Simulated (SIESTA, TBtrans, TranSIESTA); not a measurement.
# Fe chain with one bond drawn out by 2.0 Å: electron transport, part 5 of 5

Aim: the current through Fe chain with one bond drawn out by 2.0 Å as the bias grows, with the potential solved under bias. The current runs along the third cell vector; the first and last atoms are layers of the leads.

SIESTA 5.4.2, TranSIESTA 5.4.2 and TBtrans 5.4.2; LDA, numerical atomic orbitals (DZP), PseudoDojo norm-conserving files converted to PSML; Green functions with half-infinite leads (the session's first sound run).

So far, conductance (G₀): step 4 (T(E) at 0 V) 0.417.

### 8. Transmission and current under bias, bias -0.6 V

This step: LDA, numerical atomic orbitals (DZP), PseudoDojo norm-conserving files converted to PSML; open system by non-equilibrium Green functions (TBtrans 5.4.2).

File TBT.fdf:

```
TS.Voltage -0.6 eV
%block TBT.k
  1 0 0 0.0
  0 1 0 0.0
  0 0 1 0.0
%endblock TBT.k
%block TBT.Contour.line
  from -2.0125 eV to 2.0125 eV
  delta 0.025 eV
  method mid-rule
%endblock TBT.Contour.line
TBT.T.Bulk true
TBT.DOS.Gf true
TBT.T.Eig 3
TBT.Elecs.Eta 0.0001 eV
TBT.DOS.A true
TBT.Current.Orb true
%include DEV.fdf
```

Command:

```
OMP_NUM_THREADS=1 mpirun -n 4 tbtrans TBT.fdf > main.tbt-0.6.out
```

Output:

```text
[set-up: chosen lines alone; mixer, timer, moment and ruler lines and repeats of a warning are left out throughout]
                           *  WELCOME TO TBtrans  *
reinit: Reading from file TBT.fdf
reinit: System Label: DEV
tbt: Number of transport k-points = 1
tbt: Electronic temperature (reference)             =  300.0000 K
tbt: Voltage                                        =   -0.6000 Volts
tbt:           >> Electrodes <<
tbt: >> Left
tbt:   Chemical shift                               =   -0.300000 eV
tbt:   Electronic temperature                       =  300.000000 K
[...]
Left principal cell is perfect!
 Right principal cell is perfect!
Region (4): [A]-device
  [ 5 -- 8 ]
  [ 1 -- 4 ]
  [ 5 -- 6 ]
  [ 9 -- 12 ]
  [ 7 -- 8 ]
Region (3): [TRI] device region
tbt: [memory] sum of electrode and sparse: 835.602 kB
tbt: Estimated file size of DEV.TBT_UP.nc: 2.291 MB
[...]
Currents (ensure entire Fermi function window):
Left -> Right, V [V] / I [A]: -.600000     V / -.110269E-04 A
Left -> Right, V [V] / P [W]: -.600000     V / -.343622E-05 W
[...]
tbt: Estimated file size of DEV.TBT_DN.nc: 2.291 MB
[...]
Currents (ensure entire Fermi function window):
Left -> Right, V [V] / I [A]: -.600000     V / -.854211E-05 A
Left -> Right, V [V] / P [W]: -.600000     V / -.271853E-05 W
```

Wall time 4.2 s (4 MPI ranks of Arm Neoverse V2, shared host); peak memory 0.2 GiB.

Each spin; bias -0.6 V. Transmission against energy, zero at the mean Fermi level:

| energy (eV) | up | down |
| --- | --- | --- |
| -2.000 | 0.203 | 0.0772 |
| -1.900 | 0.221 | 0.0852 |
| -1.800 | 0.237 | 0.0938 |
| -1.700 | 0.253 | 0.103 |
| -1.600 | 0.268 | 0.113 |
| -1.500 | 0.282 | 0.124 |
| -1.400 | 0.292 | 0.135 |
| -1.300 | 0.304 | 0.149 |
| -1.200 | 0.317 | 0.165 |
| -1.100 | 0.329 | 0.178 |
| -1.000 | 0.341 | 0.191 |
| -0.900 | 0.353 | 0.205 |
| -0.800 | 0.364 | 0.220 |
| -0.700 | 0.375 | 0.238 |
| -0.600 | 0.387 | 0.264 |
| -0.500 | 0.399 | 0.280 |
| -0.400 | 0.412 | 0.294 |
| -0.300 | 0.426 | 0.310 |
| -0.200 | 0.441 | 0.326 |
| -0.100 | 0.456 | 0.345 |
| 0.000 | 0.473 | 0.365 |
| 0.100 | 0.490 | 0.387 |
| 0.200 | 0.509 | 0.410 |
| 0.300 | 0.529 | 0.434 |
| 0.400 | 0.550 | 0.459 |
| 0.500 | 0.573 | 0.485 |
| 0.600 | 0.596 | 0.511 |
| 0.700 | 0.622 | 0.538 |
| 0.800 | 0.648 | 0.564 |
| 0.900 | 0.676 | 0.590 |
| 1.000 | 0.705 | 0.615 |
| 1.100 | 0.735 | 0.639 |
| 1.200 | 0.766 | 0.657 |
| 1.300 | 0.797 | 0.673 |
| 1.400 | 0.829 | 0.708 |
| 1.500 | 0.923 | 0.771 |
| 1.600 | 0.976 | 0.817 |
| 1.700 | 1.02 | 0.857 |
| 1.800 | 1.05 | 0.891 |
| 1.900 | 1.09 | 0.930 |
| 2.000 | 1.11 | 0.932 |

The current is -19.6 μA for both spins, so I/V is 0.421 G0. TBtrans prints each spin apart.

### 9. Self-consistent junction under bias, bias -0.9 V

This step: LDA, numerical atomic orbitals (DZP), PseudoDojo norm-conserving files converted to PSML; open system by non-equilibrium Green functions (TranSIESTA 5.4.2).

The bias moves on to -0.9 V from the last converged density.

File DEV.fdf:

```
SystemLabel DEV
NumberOfAtoms 12
NumberOfSpecies 1
%block ChemicalSpeciesLabel
  1 26 Fe
%endblock ChemicalSpeciesLabel
LatticeConstant 1.0 Ang
%block LatticeVectors
  9.000000 0.000000 0.000000
  0.000000 9.000000 0.000000
  0.000000 0.000000 29.120000
%endblock LatticeVectors
AtomicCoordinatesFormat Ang
%block AtomicCoordinatesAndAtomicSpecies
  4.500000 4.500000 1.130000 1
  4.500000 4.500000 3.390000 1
  4.500000 4.500000 5.650000 1
  4.500000 4.500000 7.910000 1
  4.500000 4.500000 10.170000 1
  4.500000 4.500000 12.430000 1
  4.500000 4.500000 16.690000 1
  4.500000 4.500000 18.950000 1
  4.500000 4.500000 21.210000 1
  4.500000 4.500000 23.470000 1
  4.500000 4.500000 25.730000 1
  4.500000 4.500000 27.990000 1
%endblock AtomicCoordinatesAndAtomicSpecies
%block DM.InitSpin
  1 3.00
  2 3.00
  3 3.00
  4 3.00
  5 3.00
  6 3.00
  7 3.00
  8 3.00
  9 3.00
  10 3.00
  11 3.00
  12 3.00
%endblock DM.InitSpin
XC.Functional LDA
XC.Authors PW92
PAO.BasisSize DZP
PAO.EnergyShift 0.01 Ry
PAO.SplitNorm 0.15
Mesh.Cutoff 300 Ry
ElectronicTemperature 300 K
Spin polarized
MaxSCFIterations 120
SCF.MustConverge true
SCF.DM.Tolerance 0.002
SCF.H.Tolerance 0.03 eV
TS.SCF.DM.Tolerance 0.0001
TS.SCF.H.Tolerance 3.675e-04 Ry
SCF.Mixer.Method Pulay
SCF.Mixer.Weight 0.05
SCF.Mixer.History 4
WriteMullikenPop 1
%block kgrid.MonkhorstPack
  1 0 0 0.0
  0 1 0 0.0
  0 0 6 0.0
%endblock kgrid.MonkhorstPack
%block TS.Elecs
  Left
  Right
%endblock TS.Elecs
%block TS.Elec.Left
  HS ELEC.TSHS
  DM-init bulk
  chemical-potential Left
  semi-inf-direction -A3
  electrode-position 1
  bulk true
  Eta 0.0001 eV
  Out-of-core true
  tbt.Out-of-core false
%endblock TS.Elec.Left
%block TS.Elec.Right
  HS ELEC.TSHS
  DM-init bulk
  chemical-potential Right
  semi-inf-direction +A3
  electrode-position end -1
  bulk true
  Eta 0.0001 eV
  Out-of-core true
  tbt.Out-of-core false
%endblock TS.Elec.Right
%block TS.ChemPots
  Left
  Right
%endblock TS.ChemPots
%block TS.ChemPot.Left
  mu V/2
  contour.eq
    begin
      C-Left
      T-Left
    end
%endblock TS.ChemPot.Left
%block TS.Contour.C-Left
  part circle
  from -110.0 eV + V/2 to -10 kT + V/2
  points 40
  method g-legendre
%endblock TS.Contour.C-Left
%block TS.Contour.T-Left
  part tail
  from prev to inf
  points 10
  method g-fermi
%endblock TS.Contour.T-Left
%block TS.ChemPot.Right
  mu -V/2
  contour.eq
    begin
      C-Right
      T-Right
    end
%endblock TS.ChemPot.Right
%block TS.Contour.C-Right
  part circle
  from -110.0 eV - V/2 to -10 kT - V/2
  points 40
  method g-legendre
%endblock TS.Contour.C-Right
%block TS.Contour.T-Right
  part tail
  from prev to inf
  points 10
  method g-fermi
%endblock TS.Contour.T-Right
TS.Elecs.Neglect.Principal true
TS.Contours.Eq.Pole 2.5 eV
%block TS.Contours.nEq
  neq
%endblock TS.Contours.nEq
%block TS.Contour.nEq.neq
  part line
  from -|V|/2 - 5 kT to |V|/2 + 5 kT
  delta 0.02 eV
  method mid-rule
%endblock TS.Contour.nEq.neq
SaveElectrostaticPotential true
DM.UseSaveDM true
SolutionMethod transiesta
TS.Voltage -0.9 eV
TS.SCF.dQ.Converge false
TS.Contours.nEq.Eta 0.005 eV
```

Command:

```
OMP_NUM_THREADS=1 mpirun -n 4 siesta DEV.fdf > main.scf-0.9.out
```

Output:

```text
[...]
initatomlists: Number of atoms, orbitals, and projectors:     12   228   216
siesta: k-grid: Number of k-points = 4
ts: Voltage                                         =   -0.9000 Volts
Attempting to read DM, EDM from TSDE file... Succeeded...
InitMesh: MESH = 96 x 96 x 320 = 2949120
[...]
iscf     Eharris(eV)        E_KS(eV)     FreeEng(eV)     dDmax    Ef(eV) dHmax(eV)
[...]
ts-scf:   32   -51815.509080   -51815.512354   -51815.512354  0.000267 -3.239968  0.005408
ts-q:    63.452    63.415     0.555    63.415     0.571 -0.705E-02  0.410E+02
[...]
ts-q:    63.452    63.415     0.555    63.415     0.571 -0.725E-02  0.410E+02
ts-scf:   35   -51815.511914   -51815.512339   -51815.512339  0.000030 -3.239968  0.003209
[...]
SCF Convergence by DM+H criterion
max |DM_out - DM_in|         :     0.0000301610
max |H_out - H_in|      (eV) :     0.0032089659
     Q(TS) - Q(dev)          :    -0.0072460662
SCF cycle converged after 35 iterations
Total charge                  [Q]  :    116.50503     75.48772    191.99275
Excess charge                [dQ]  : -7.24607E-03
siesta:         Total =  -40820.086976
siesta:         Fermi =      -3.239968
dhscf: Vacuum level (max, mean) =    0.404024   -0.115757 eV
Job completed
```

It took 23 s on 4 MPI ranks; peak memory 1 GiB.

Electrostatic, mean over the points within 1.5 Å of the atoms' projections. Potential energy less that at 0 V, bias -0.9 V against z:

| z (Å) | potential energy less that at 0 V, bias -0.9 V (eV) |
| --- | --- |
| 0 | -0.450 |
| 1 | -0.441 |
| 2 | -0.433 |
| 3 | -0.426 |
| 4 | -0.419 |
| 5 | -0.414 |
| 6 | -0.414 |
| 7 | -0.424 |
| 8 | -0.448 |
| 9 | -0.441 |
| 10 | -0.441 |
| 11 | -0.339 |
| 12 | -0.390 |
| 13 | -0.407 |
| 14 | -0.165 |
| 15 | 0.155 |
| 16 | 0.388 |
| 17 | 0.398 |
| 18 | 0.334 |
| 19 | 0.440 |
| 20 | 0.438 |
| 21 | 0.435 |
| 22 | 0.417 |
| 23 | 0.410 |
| 24 | 0.412 |
| 25 | 0.418 |
| 26 | 0.426 |
| 27 | 0.435 |
| 28 | 0.443 |
| 29 | 0.452 |

The open region is not held to a fixed charge; it ends 0.0073 electron under neutrality, which is small.

### 10. The series together

Results by setting:

| bias (V) | excess charge of the open region (e) |
| --- | --- |
| -0.9 | -0.00725 |
| -0.6 | -0.00662 |
| -0.3 | -0.00602 |

The runs together. The potential energy less that at 0 V by z:

| z (Å) | -0.9 (eV) | -0.6 (eV) | -0.3 (eV) |
| --- | --- | --- | --- |
| 0 | -0.450 | -0.300 | -0.150 |
| 1 | -0.441 | -0.294 | -0.147 |
| 2 | -0.433 | -0.289 | -0.144 |
| 3 | -0.426 | -0.284 | -0.142 |
| 4 | -0.419 | -0.279 | -0.139 |
| 5 | -0.414 | -0.276 | -0.138 |
| 6 | -0.414 | -0.276 | -0.138 |
| 7 | -0.424 | -0.282 | -0.141 |
| 8 | -0.448 | -0.297 | -0.148 |
| 9 | -0.441 | -0.294 | -0.147 |
| 10 | -0.441 | -0.295 | -0.148 |
| 11 | -0.339 | -0.227 | -0.114 |
| 12 | -0.390 | -0.260 | -0.130 |
| 13 | -0.407 | -0.272 | -0.136 |
| 14 | -0.165 | -0.114 | -0.0581 |
| 15 | 0.155 | 0.101 | 0.0493 |
| 16 | 0.388 | 0.258 | 0.130 |
| 17 | 0.398 | 0.265 | 0.134 |
| 18 | 0.334 | 0.222 | 0.111 |
| 19 | 0.440 | 0.292 | 0.146 |
| 20 | 0.438 | 0.293 | 0.147 |
| 21 | 0.435 | 0.291 | 0.146 |
| 22 | 0.417 | 0.278 | 0.140 |
| 23 | 0.410 | 0.274 | 0.137 |
| 24 | 0.412 | 0.275 | 0.138 |
| 25 | 0.418 | 0.279 | 0.140 |
| 26 | 0.426 | 0.284 | 0.142 |
| 27 | 0.435 | 0.290 | 0.145 |
| 28 | 0.443 | 0.295 | 0.148 |
| 29 | 0.452 | 0.301 | 0.151 |

### 11. Transmission and current under bias, bias -0.9 V

This step: LDA, numerical atomic orbitals (DZP), PseudoDojo norm-conserving files converted to PSML; open system by non-equilibrium Green functions (TBtrans 5.4.2).

TBT.fdf: that of step 8 with these lines changed.

```diff
@@ -1,2 +1,2 @@
-TS.Voltage -0.6 eV
+TS.Voltage -0.9 eV
 %block TBT.k
```

Command:

```
OMP_NUM_THREADS=1 mpirun -n 4 tbtrans TBT.fdf > main.tbt-0.9.out
```

Output:

```text
[set-up: chosen lines alone; mixer, timer, moment and ruler lines and repeats of a warning are left out throughout]
                           *  WELCOME TO TBtrans  *
reinit: Reading from file TBT.fdf
reinit: System Label: DEV
tbt: Number of transport k-points = 1
tbt: Electronic temperature (reference)             =  300.0000 K
tbt: Voltage                                        =   -0.9000 Volts
tbt:           >> Electrodes <<
tbt: >> Left
tbt:   Chemical shift                               =   -0.450000 eV
tbt:   Electronic temperature                       =  300.000000 K
[...]
Left principal cell is perfect!
 Right principal cell is perfect!
Region (4): [A]-device
  [ 5 -- 8 ]
  [ 1 -- 4 ]
  [ 5 -- 6 ]
  [ 9 -- 12 ]
  [ 7 -- 8 ]
Region (3): [TRI] device region
tbt: [memory] sum of electrode and sparse: 835.602 kB
tbt: Estimated file size of DEV.TBT_UP.nc: 2.291 MB
[...]
Currents (ensure entire Fermi function window):
Left -> Right, V [V] / I [A]: -.900000     V / -.166216E-04 A
Left -> Right, V [V] / P [W]: -.900000     V / -.790172E-05 W
[...]
tbt: Estimated file size of DEV.TBT_DN.nc: 2.291 MB
[...]
Currents (ensure entire Fermi function window):
Left -> Right, V [V] / I [A]: -.900000     V / -.130092E-04 A
Left -> Right, V [V] / P [W]: -.900000     V / -.635358E-05 W
```

It took 4.2 s on 4 MPI ranks; peak memory 0.21 GiB.

Each spin; bias -0.9 V. Table of transmission by energy, zero at the mean Fermi level:

| energy (eV) | up | down |
| --- | --- | --- |
| -2.000 | 0.199 | 0.0768 |
| -1.800 | 0.232 | 0.0935 |
| -1.600 | 0.261 | 0.113 |
| -1.400 | 0.286 | 0.137 |
| -1.200 | 0.313 | 0.163 |
| -1.000 | 0.338 | 0.188 |
| -0.800 | 0.363 | 0.216 |
| -0.600 | 0.387 | 0.251 |
| -0.400 | 0.412 | 0.297 |
| -0.200 | 0.441 | 0.330 |
| 0.000 | 0.473 | 0.369 |
| 0.200 | 0.510 | 0.413 |
| 0.400 | 0.551 | 0.461 |
| 0.600 | 0.598 | 0.510 |
| 0.800 | 0.650 | 0.558 |
| 1.000 | 0.708 | 0.601 |
| 1.200 | 0.769 | 0.644 |
| 1.400 | 0.833 | 0.740 |
| 1.600 | 0.954 | 0.825 |
| 1.800 | 1.07 | 0.902 |
| 2.000 | 1.12 | 0.962 |

The current is -29.6 μA for both spins, so I/V is 0.425 G0. TBtrans prints each spin apart.

### 12. Comparing the runs

The runs compared:

| bias (V) | current (A, both spins) |
| --- | --- |
| -0.9 | -2.96e-5 |
| -0.6 | -1.96e-5 |
| -0.3 | -9.72e-6 |

The runs together, line up. Transmission, up against energy, zero at the mean Fermi level:

| energy (eV) | -0.9 | -0.6 | -0.3 |
| --- | --- | --- | --- |
| -2.000 | 0.199 | 0.203 | 0.207 |
| -1.900 | 0.215 | 0.221 | 0.224 |
| -1.800 | 0.232 | 0.237 | 0.241 |
| -1.700 | 0.247 | 0.253 | 0.257 |
| -1.600 | 0.261 | 0.268 | 0.272 |
| -1.500 | 0.272 | 0.282 | 0.286 |
| -1.400 | 0.286 | 0.292 | 0.299 |
| -1.300 | 0.300 | 0.304 | 0.311 |
| -1.200 | 0.313 | 0.317 | 0.320 |
| -1.100 | 0.325 | 0.329 | 0.332 |
| -1.000 | 0.338 | 0.341 | 0.344 |
| -0.900 | 0.350 | 0.353 | 0.353 |
| -0.800 | 0.363 | 0.364 | 0.363 |
| -0.700 | 0.377 | 0.375 | 0.375 |
| -0.600 | 0.387 | 0.387 | 0.387 |
| -0.500 | 0.399 | 0.399 | 0.399 |
| -0.400 | 0.412 | 0.412 | 0.412 |
| -0.300 | 0.426 | 0.426 | 0.426 |
| -0.200 | 0.441 | 0.441 | 0.441 |
| -0.100 | 0.456 | 0.456 | 0.456 |
| 0.000 | 0.473 | 0.473 | 0.473 |
| 0.100 | 0.491 | 0.490 | 0.490 |
| 0.200 | 0.510 | 0.509 | 0.509 |
| 0.300 | 0.530 | 0.529 | 0.529 |
| 0.400 | 0.551 | 0.550 | 0.550 |
| 0.500 | 0.574 | 0.573 | 0.572 |
| 0.600 | 0.598 | 0.596 | 0.596 |
| 0.700 | 0.623 | 0.622 | 0.621 |
| 0.800 | 0.650 | 0.648 | 0.647 |
| 0.900 | 0.678 | 0.676 | 0.675 |
| 1.000 | 0.708 | 0.705 | 0.703 |
| 1.100 | 0.738 | 0.735 | 0.733 |
| 1.200 | 0.769 | 0.766 | 0.764 |
| 1.300 | 0.801 | 0.797 | 0.824 |
| 1.400 | 0.833 | 0.829 | 0.883 |
| 1.500 | 0.865 | 0.923 | 0.931 |
| 1.600 | 0.954 | 0.976 | 0.974 |
| 1.700 | 1.02 | 1.02 | 1.01 |
| 1.800 | 1.07 | 1.05 | 1.05 |
| 1.900 | 1.10 | 1.09 | 1.08 |
| 2.000 | 1.12 | 1.11 | 1.10 |

### 13. The I-V curve

This step: LDA, numerical atomic orbitals (DZP), PseudoDojo norm-conserving files converted to PSML; open system by non-equilibrium Green functions (SIESTA post-processed).

The currents of all voltages are gathered, beside the estimate that a fixed zero-bias T(E) would give.

Table of current through one cell, both spins by bias:

| bias (V) | self-consistent (μA) | from the zero-bias transmission (μA) |
| --- | --- | --- |
| 0.000 | 0 | 0 |
| -0.300 | -9.72 | -9.71 |
| -0.600 | -19.6 | -19.5 |
| -0.900 | -29.6 | -29.4 |

### 14. Results

```json
{
 "conductance, first run": "0.417 G₀",
 "current at -0.9 V, first run": "-29.6 μA"
}
```

What this shows: The junction conducts 0.417 G0 at zero bias and carries -29.6 μA at -0.9 V. The junction passes 16 % of what the lead's channels allow (their thermal mean is 2.69). Its spin polarisation (up − down)/(up + down) at the Fermi level is 13 %, and it runs from 12 to 14 % within 0.08 eV. At -0.9 V the self-consistent current is 1.0 times what the zero-bias transmission gives. The geometry stands as built, unrelaxed; at zero bias the first case bears forces up to 2.0 eV/Å on atoms away from the electrode layers. The leads are evenly spaced chains of single atoms, an idealisation: real ones can dimerise or buckle.

[Logs are printed without paths, hosts, clocks, repeated set-up lines and the standing remarks that a program may print on its own settings, such as how far it seeks lower states.]

[Hosts, paths, dates, database ids (printed as entryN), source tags and the programs' standing remarks are cut or masked in the printed files.]

[The hand estimate by Mott's formula is printed only where it lies within 25 % of the full integral.]
